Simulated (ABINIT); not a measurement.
**CdH2O2 (P-3m1): one start, several treatments of the self-energy**

Aim: compare treatments of exchange, screening and correlation for the gap of CdH2O2 (P-3m1).

Program: ABINIT 10.8.3. Level of theory: PBEsol and many-body steps on it, plane waves. Results are calculated unless marked as measured.

## (1) The structure

Symmetry: P-3m1, No. 164, trigonal system. Conventional cell: a = 3.516 Å, b = 3.516 Å, c = 4.643 Å, α = 90.00°, β = 90.00°, γ = 120.00°. Cd has 6 O at 2.32 Å nearest. H has 1 O at 0.97 Å nearest. O has 1 H at 0.97 Å and 3 Cd at 2.32 Å nearest. Farther neighbours and most contacts between anions are not listed.

The cell and positions are those that the Materials Project relaxed with its own functionals (PBE, PBE+U or r2SCAN), kept fixed.

## (2) Empty states on the mesh, 3×3×2 mesh, 58 bands

This step: ABINIT 10.8.3; DFT, PBEsol, plane waves, norm-conserving pseudopotentials.

The sums over transitions need many empty states on a uniform mesh; this step solves for them.

File run.abi:

```
acell 3*1.0 Angstrom
rprim 
  3.515525964753 0.000000000011 0.000000000000
  -1.757762982386 3.044534793135 0.000000000000
  0.000000000000 0.000000000000 4.642979290000
ntypat 3
znucl 48 1 8
natom 5
typat 1 2 2 3 3
xred 
  0.000000000000 0.000000000000 0.000000000000
  0.666666666667 0.333333333333 0.550960720000
  0.333333333333 0.666666666667 0.449039280000
  0.666666666667 0.333333333333 0.759372000000
  0.333333333333 0.666666666667 0.240628000000
pp_dirpath "pseudos"
pseudos "Cd.upf, H.upf, O.upf"
ecut 47
ngkpt 3 3 2
nshiftk 1
shiftk 0 0 0
kptopt 1
chksymbreak 0
iscf -2
irdden 1
istwfk *1
nband 58
nbdbuf 4
tolwfr 1e-09
nstep 60
prtvol 0
indata_prefix "in"
outdata_prefix "out"
tmpdata_prefix "tmp"
```

Started as:

```sh
OMP_NUM_THREADS=1 mpirun -n 4 abinit run.abi > log
```

Numbers of over 12 decimals in the logs are rounded to 6 here.

Output:

```text
.Version 10.8.3 of ABINIT. v10.8.2 released Aug 2026.

 Symmetries : space group P-3 m 1 (#164); Bravais hP (primitive hexag.)
[... echo of the input left out ...]
== DATASET  1 ==================================================================
-   mpi_nproc: 4, omp_nthreads: 1 (-1 if OMP is not activated)

--- !DatasetInfo
iteration_state: {dtset: 1, }
dimensions: {natom: 5, nkpt: 6, mband: 58, nsppol: 1, nspinor: 1, nspden: 1, mpw: 5160, }
cutoff_energies: {ecut:  47.0, pawecutdg:  -1.0, }
[...]
1.39197    1.42362    1.42362    1.49242    1.49687    1.59659    1.59659    1.63173
   1.63173    1.65286    1.68801    1.68801    1.70174    1.75540    1.75540    1.82876
   1.89383    1.90850
 prteigrs : prtvol=0 or 1, do not print more k-points.

== END DATASET(S) ==============================================================
================================================================================

 -outvars: echo values of variables after computation  --------
            nband          58
             nkpt           6
          spgroup         164
 [... the other variables as echoed above ...]

 Calculation completed.
```

Wall time 19 s (4 MPI ranks of Arm Neoverse V1, shared host); peak memory 0.3 GiB.

This step gave:

* gap: 1.704 eV
* k of the valence top: 0, 0, 0.5
* k of the conduction bottom: 0, 0, 0
* least direct gap: 1.983 eV
* k points computed: 6
* lowest point of the top converged band, above the valence top: 41.56 eV

On this mesh the gap is 1.704 eV.

The density comes from a self-consistent run that is not shown.

## (3) Screening, 3×3×2 mesh, 54 bands, screening to 122.5 eV

The RPA dielectric matrix is built and inverted for each q.

This step: RPA screening on PBEsol, plane waves, norm-conserving pseudopotentials.

Changes to run.abi since step 2:

```diff
@@ -23,10 +23,11 @@
 chksymbreak 0
-iscf -2
-irdden 1
 istwfk *1
-nband 58
-nbdbuf 4
-tolwfr 1e-09
-nstep 60
-prtvol 0
+occopt 1
+irdwfk 1
+optdriver 3
+nband 54
+ecuteps 4.5
+inclvkb 2
+awtr 1
+symchi 1
 indata_prefix "in"
```

Output:

```text
.Version 10.8.3 of ABINIT. v10.8.2 released Aug 2026.

 Symmetries : space group P-3 m 1 (#164); Bravais hP (primitive hexag.)
[... echo of the input left out ...]
== DATASET  1 ==================================================================
-   mpi_nproc: 4, omp_nthreads: 1 (-1 if OMP is not activated)

--- !DatasetInfo
iteration_state: {dtset: 1, }
dimensions: {natom: 5, nkpt: 6, mband: 54, nsppol: 1, nspinor: 1, nspden: 1, mpw: 5160, }
cutoff_energies: {ecut:  47.0, pawecutdg:  -1.0, }
electrons: {nelect:   3.40000000E+01, charge:   0.00000000E+00, occopt:   1.00000000E+00, tsmear:   1.00000000E-02, }

 SCREENING: Calculation of the susceptibility and dielectric matrices

 Based on a program developped by R.W. Godby, V. Olevano, G. Onida, and L. Reining.
 Incorporated in ABINIT by V. Olevano, G.-M. Rignanese, and M. Torrent.
.Using double precision arithmetic ; gwpc =  8

[... cell and pseudopotentials left out ...]
--------------------------------------------------------------------------------

 ==== K-mesh for the wavefunctions ====
 Number of points in the irreducible wedge :     6
[... list of points left out ...]
 Together with 12 symmetry operations and time-reversal symmetry
 yields    18 points in the full Brillouin Zone.

 ==== Q-mesh for the screening function ====
 Number of points in the irreducible wedge :     6
[... list of points left out ...]
 Together with 12 symmetry operations and time-reversal symmetry
 yields    18 points in the full Brillouin Zone.

 setmesh: FFT mesh size selected  =    24x   24x   36
          total number of points  =        20736

 vcoul_init : cutoff-mode = AUXILIARY_FUNCTION
 q-points for optical limit:   1
     1)      0.000010    0.000020    0.000030

- screening: taking advantage of time-reversal symmetry
- Maximum band index for partially occupied states nbvw = 17
- Remaining bands to be divided among processors   nbcw = 37
- Number of bands treated by each node ~9

 Number of electrons calculated from density =   34.0000; Expected =   34.0000
 average of density, n =  0.101385
 r_s =    1.3304
 omega_plasma =   30.7145 [eV]

 calculating chi0 at frequencies [eV] :
  1    0.000000E+00    0.000000E+00
  2    0.000000E+00    3.071445E+01

--------------------------------------------------------------------------------
  q-point number  1        q = ( 0.000000, 0.000000, 0.000000) [r.l.u.]
--------------------------------------------------------------------------------
[... chi0 elements left out ...]
 For q-point:  0.000010 0.000020 0.000030
  dielectric constant =   3.9061
  dielectric constant without local fields =   4.1371

  Average fulfillment of the sum rule on Im[epsilon] for q-point    1 :     35.47  [%]
[... wings left out ...]
  q-point number  2        q = ( 0.333333, 0.000000, 0.000000) [r.l.u.]
--------------------------------------------------------------------------------
[... chi0 elements left out ...]
  Average fulfillment of the sum rule on Im[epsilon] for q-point    2 :     44.73  [%]

 [... 4 further q-points ...]
```

Run time: 9.1 s. Hardware: 4 MPI ranks; peak memory 0.66 GiB; 36 s of CPU time.

This step gave:

```
ε∞ with local fields, on this mesh, along the program's q direction : 3.906
the same without local fields                                       : 4.137
plasma frequency                                                    : 30.71 eV
plane waves in the screening matrix                                 : 159
```

Local fields lower ε∞ by 6 %. On a Γ-centred mesh this coarse the value itself is usually too large, while a short band sum pulls it down.

## (4) G0W0, Godby-Needs plasmon pole

The self-energy is evaluated for the states that the input lists, and the levels follow from it, in one-shot runs by the linearised quasiparticle equation.

This step: G0W0 on PBEsol, plane waves, norm-conserving pseudopotentials.

Changes to run.abi since step 3:

```diff
@@ -26,8 +26,17 @@
 irdwfk 1
-optdriver 3
+optdriver 4
 nband 54
+gwcalctyp 0
+ecutsigx 47
+symsigma 1
+nkptgw 2
+kptgw 
+  0.0000000000 0.0000000000 0.5000000000
+  0.0000000000 0.0000000000 0.0000000000
+bdgw 
+  16 19
+  16 19
 ecuteps 4.5
-inclvkb 2
-awtr 1
-symchi 1
+irdscr 1
+ppmodel 1
 indata_prefix "in"
```

Output:

```text
.Version 10.8.3 of ABINIT. v10.8.2 released Aug 2026.

 Symmetries : space group P-3 m 1 (#164); Bravais hP (primitive hexag.)
[... echo of the input left out ...]
== DATASET  1 ==================================================================
-   mpi_nproc: 4, omp_nthreads: 1 (-1 if OMP is not activated)

--- !DatasetInfo
iteration_state: {dtset: 1, }
dimensions: {natom: 5, nkpt: 6, mband: 54, nsppol: 1, nspinor: 1, nspden: 1, mpw: 5160, }
cutoff_energies: {ecut:  47.0, pawecutdg:  -1.0, }
electrons: {nelect:   3.40000000E+01, charge:   0.00000000E+00, occopt:   1.00000000E+00, tsmear:   1.00000000E-02, }

 SIGMA: Calculation of the GW corrections

 Based on a program developped by R.W. Godby, V. Olevano, G. Onida, and L. Reining.
 Incorporated in ABINIT by V. Olevano, G.-M. Rignanese, and M. Torrent.
.Using double precision arithmetic ; gwpc =  8

[... cell and pseudopotentials left out ...]
--------------------------------------------------------------------------------

 ==== K-mesh for the wavefunctions ====
 Number of points in the irreducible wedge :     6
[... list of points left out ...]
 Together with 12 symmetry operations and time-reversal symmetry
 yields    18 points in the full Brillouin Zone.

 ==== Q-mesh for screening function ====
 Number of points in the irreducible wedge :     6
[... list of points left out ...]
 Together with 12 symmetry operations and time-reversal symmetry
 yields    18 points in the full Brillouin Zone.

 vcoul_init : cutoff-mode = AUXILIARY_FUNCTION
 q-points for optical limit:   1
     1)      0.000010    0.000020    0.000030
 setmesh: FFT mesh size selected  =    36x   36x   60
          total number of points  =        77760

 Number of electrons calculated from density =   34.0000; Expected =   34.0000
 average of density, n =  0.101385
 r_s =    1.3304
 omega_plasma =   30.7145 [eV]

 === KS Band Gaps ===
  >>>> For spin  1
   Minimum direct gap =   1.9829 [eV], located at k-point      :   0.0000  0.0000  0.0000
   Fundamental gap    =   1.7039 [eV], Top of valence bands at :   0.0000  0.0000  0.5000
                                       Bottom of conduction at :   0.0000  0.0000  0.0000
 SIGMA fundamental parameters:
 PLASMON POLE MODEL  1
 number of plane-waves for SigmaX                 5133
 number of plane-waves for SigmaC and W            159
 number of plane-waves for wavefunctions          5133
 number of bands                                    54
 number of independent spin polarizations            1
 number of spinorial components                      1
 number of k-points in IBZ                           6
 number of q-points in IBZ                           6
 number of symmetry operations                      12
 number of k-points in BZ                           18
 number of q-points in BZ                           18
 number of frequencies for dSigma/dE                 9
 frequency step for dSigma/dE [eV]                0.25
 number of omega for Sigma on real axis              0
 max omega for Sigma on real axis  [eV]           0.00
 zcut for avoiding poles [eV]                     0.10

 EPSILON^-1 parameters (SCR file):
 dimension of the eps^-1 matrix on file            159
 dimension of the eps^-1 matrix used               159
 number of plane-waves for wavefunctions          5133
 number of bands                                    54
 number of q-points in IBZ                           6
 number of frequencies                               2
 number of real frequencies                          1
 number of imag frequencies                          1

 matrix elements of self-energy operator (all in [eV])

 Perturbative Calculation

--- !SelfEnergy_ee
iteration_state: {dtset: 1, }
kpoint     : [   0.000,    0.000,    0.500, ]
spin       : 1
KS_gap     :    4.351
QP_gap     :    6.020
Delta_QP_KS:    1.669
data: !SigmaeeData |
     Band     E0 <VxcDFT>   SigX SigC(E0)      Z dSigC/dE  Sig(E)    E-E0       E
       16   3.042 -21.600 -27.187   4.944   0.794  -0.260 -22.111  -0.510   2.531
       17   3.042 -21.600 -27.187   4.944   0.794  -0.260 -22.111  -0.510   2.531
       18   7.393 -10.891  -6.212  -3.314   0.849  -0.178  -9.732   1.158   8.551
       19   7.401 -15.175 -10.155  -3.014   0.834  -0.198 -13.501   1.674   9.075

--- !SelfEnergy_ee
iteration_state: {dtset: 1, }
kpoint     : [   0.000,    0.000,    0.000, ]
spin       : 1
KS_gap     :    1.983
QP_gap     :    3.693
Delta_QP_KS:    1.710
data: !SigmaeeData |
     Band     E0 <VxcDFT>   SigX SigC(E0)      Z dSigC/dE  Sig(E)    E-E0       E
       16   2.763 -21.231 -26.899   4.940   0.794  -0.260 -21.808  -0.577   2.185
       17   2.763 -21.231 -26.899   4.940   0.794  -0.260 -21.808  -0.577   2.185
       18   4.745 -12.230  -7.885  -3.008   0.847  -0.181 -11.098   1.133   5.878
       19   9.234  -9.581  -4.726  -3.476   0.856  -0.168  -8.400   1.181  10.415

== END DATASET(S) ==============================================================
================================================================================

 -outvars: echo values of variables after computation  --------
           etotal      0.0000000000E+00
            nband          54
             nkpt           6
          spgroup         164
 [... the other variables as echoed above ...]

 Calculation completed.
```

It took 4 s on 4 MPI ranks; peak memory 0.55 GiB.

Numbers from this step:

```
G0W0 gap on the points computed              : 3.347 eV
starting gap on the mesh                     : 1.704 eV
k of the valence top                         : 0, 0, 0.5
k of the conduction bottom                   : 0, 0, 0
Z at the valence top                         : 0.794
Z at the conduction bottom                   : 0.847
least direct G0W0 gap on the computed points : 3.693 eV
```

The gap on the mesh goes from 1.70 eV to 3.35 eV, a correction of +1.64 eV.

## (5) G0W0, Hybertsen-Louie plasmon pole

Changes to run.abi since step 4:

```diff
@@ -40,3 +40,3 @@
 irdscr 1
-ppmodel 1
+ppmodel 2
 indata_prefix "in"
```

Output:

```text
.Version 10.8.3 of ABINIT. v10.8.2 released Aug 2026.

 Symmetries : space group P-3 m 1 (#164); Bravais hP (primitive hexag.)
[... echo of the input left out ...]
== DATASET  1 ==================================================================
-   mpi_nproc: 4, omp_nthreads: 1 (-1 if OMP is not activated)

--- !DatasetInfo
iteration_state: {dtset: 1, }
dimensions: {natom: 5, nkpt: 6, mband: 54, nsppol: 1, nspinor: 1, nspden: 1, mpw: 5160, }
cutoff_energies: {ecut:  47.0, pawecutdg:  -1.0, }
electrons: {nelect:   3.40000000E+01, charge:   0.00000000E+00, occopt:   1.00000000E+00, tsmear:   1.00000000E-02, }

 SIGMA: Calculation of the GW corrections

 Based on a program developped by R.W. Godby, V. Olevano, G. Onida, and L. Reining.
 Incorporated in ABINIT by V. Olevano, G.-M. Rignanese, and M. Torrent.
.Using double precision arithmetic ; gwpc =  8

[... cell and pseudopotentials left out ...]
--------------------------------------------------------------------------------

 ==== K-mesh for the wavefunctions ====
 Number of points in the irreducible wedge :     6
[... list of points left out ...]
 Together with 12 symmetry operations and time-reversal symmetry
 yields    18 points in the full Brillouin Zone.

 ==== Q-mesh for screening function ====
 Number of points in the irreducible wedge :     6
[... list of points left out ...]
 Together with 12 symmetry operations and time-reversal symmetry
 yields    18 points in the full Brillouin Zone.

 vcoul_init : cutoff-mode = AUXILIARY_FUNCTION
 q-points for optical limit:   1
     1)      0.000010    0.000020    0.000030
 setmesh: FFT mesh size selected  =    36x   36x   60
          total number of points  =        77760

 Number of electrons calculated from density =   34.0000; Expected =   34.0000
[...]
number of omega for Sigma on real axis              0
 max omega for Sigma on real axis  [eV]           0.00
 zcut for avoiding poles [eV]                     0.10

 EPSILON^-1 parameters (SCR file):
 dimension of the eps^-1 matrix on file            159
 dimension of the eps^-1 matrix used               159
 number of plane-waves for wavefunctions          5133
 number of bands                                    54
 number of q-points in IBZ                           6
 number of frequencies                               2
 number of real frequencies                          1
 number of imag frequencies                          1

 matrix elements of self-energy operator (all in [eV])

 Perturbative Calculation

--- !SelfEnergy_ee
iteration_state: {dtset: 1, }
kpoint     : [   0.000,    0.000,    0.500, ]
spin       : 1
KS_gap     :    4.351
QP_gap     :    6.321
Delta_QP_KS:    1.970
data: !SigmaeeData |
     Band     E0 <VxcDFT>   SigX SigC(E0)      Z dSigC/dE  Sig(E)    E-E0       E
       16   3.042 -21.600 -27.187   4.526   0.877  -0.141 -22.531  -0.930   2.111
       17   3.042 -21.600 -27.187   4.526   0.877  -0.141 -22.531  -0.930   2.111
       18   7.393 -10.891  -6.212  -3.520   0.898  -0.113  -9.851   1.040   8.433
[...]
--- !SelfEnergy_ee
iteration_state: {dtset: 1, }
kpoint     : [   0.000,    0.000,    0.000, ]
spin       : 1
KS_gap     :    1.983
QP_gap     :    3.842
Delta_QP_KS:    1.859
data: !SigmaeeData |
     Band     E0 <VxcDFT>   SigX SigC(E0)      Z dSigC/dE  Sig(E)    E-E0       E
[...]
18   4.745 -12.230  -7.885  -3.401   0.896  -0.116 -11.384   0.846   5.592
       19   9.234  -9.581  -4.726  -3.731   0.902  -0.109  -8.568   1.013  10.247

== END DATASET(S) ==============================================================
================================================================================

 -outvars: echo values of variables after computation  --------
           etotal      0.0000000000E+00
            nband          54
             nkpt           6
          spgroup         164
 [... the other variables as echoed above ...]

 Calculation completed.
```

It took 4 s on 4 MPI ranks; peak memory 0.54 GiB.

Numbers from this step:

- G0W0 gap on the points computed: 3.481 eV
- starting gap on the mesh: 1.704 eV
- k of the valence top: 0, 0, 0.5
- k of the conduction bottom: 0, 0, 0
- Z at the valence top: 0.877
- Z at the conduction bottom: 0.896
- least direct G0W0 gap on the computed points: 3.842 eV

Against G0W0 in ABINIT (3×3×2 mesh, 54 bands, screening to 122.5 eV, Godby-Needs plasmon pole), the gap moves by +0.134 eV.

## (6) G0W0, von der Linden-Horsch plasmon pole

Changes to run.abi since step 5:

```diff
@@ -40,3 +40,3 @@
 irdscr 1
-ppmodel 2
+ppmodel 3
 indata_prefix "in"
```

Output:

```text
.Version 10.8.3 of ABINIT. v10.8.2 released Aug 2026.

 Symmetries : space group P-3 m 1 (#164); Bravais hP (primitive hexag.)
[... echo of the input left out ...]
== DATASET  1 ==================================================================
-   mpi_nproc: 4, omp_nthreads: 1 (-1 if OMP is not activated)

--- !DatasetInfo
iteration_state: {dtset: 1, }
dimensions: {natom: 5, nkpt: 6, mband: 54, nsppol: 1, nspinor: 1, nspden: 1, mpw: 5160, }
cutoff_energies: {ecut:  47.0, pawecutdg:  -1.0, }
[...]
Band     E0 <VxcDFT>   SigX SigC(E0)      Z dSigC/dE  Sig(E)    E-E0       E
[...]
18   4.745 -12.230  -7.885  -3.285   0.903  -0.107 -11.272   0.958   5.703
       19   9.234  -9.581  -4.726  -3.758   0.913  -0.096  -8.580   1.001  10.236

== END DATASET(S) ==============================================================
================================================================================

 -outvars: echo values of variables after computation  --------
           etotal      0.0000000000E+00
            nband          54
             nkpt           6
          spgroup         164
 [... the other variables as echoed above ...]

 Calculation completed.
```

Elapsed: 3.5 s, on 4 MPI ranks; peak memory 0.56 GiB.

This step gave:

- G0W0 gap on the points computed: 3.234 eV
- starting gap on the mesh: 1.704 eV
- k of the valence top: 0, 0, 0.5
- k of the conduction bottom: 0, 0, 0
- least direct G0W0 gap on the computed points: 3.608 eV

Against G0W0 in ABINIT (3×3×2 mesh, 54 bands, screening to 122.5 eV, Godby-Needs plasmon pole), the gap moves by −0.113 eV.

(Part 1 of 3 ends here.)

[Paths, hosts, dates, memory and timing lines, banners, echoed tables and standing remarks are left out of the program output.]

[Logs are printed without paths, hosts, clocks, repeated set-up lines and the standing remarks that a program may print on its own settings, such as how far it seeks lower states.]

[Runs of the session that timed out or met a known fault of the program may be left out.]

[Hosts, paths, dates, database ids (printed as entryN), source tags and the programs' standing remarks are cut or masked in the printed files.]

[G0W0 gaps are taken among the corrected bands and points alone; a level outside them can change the order at an edge.]

[Where the unnamed code stands beside ABINIT at settings called matched, ABINIT's density can come from a denser mesh and the files from another edition; pairs whose starting gaps differed by over 0.03 eV were left out, so agreement reads better than it is.]
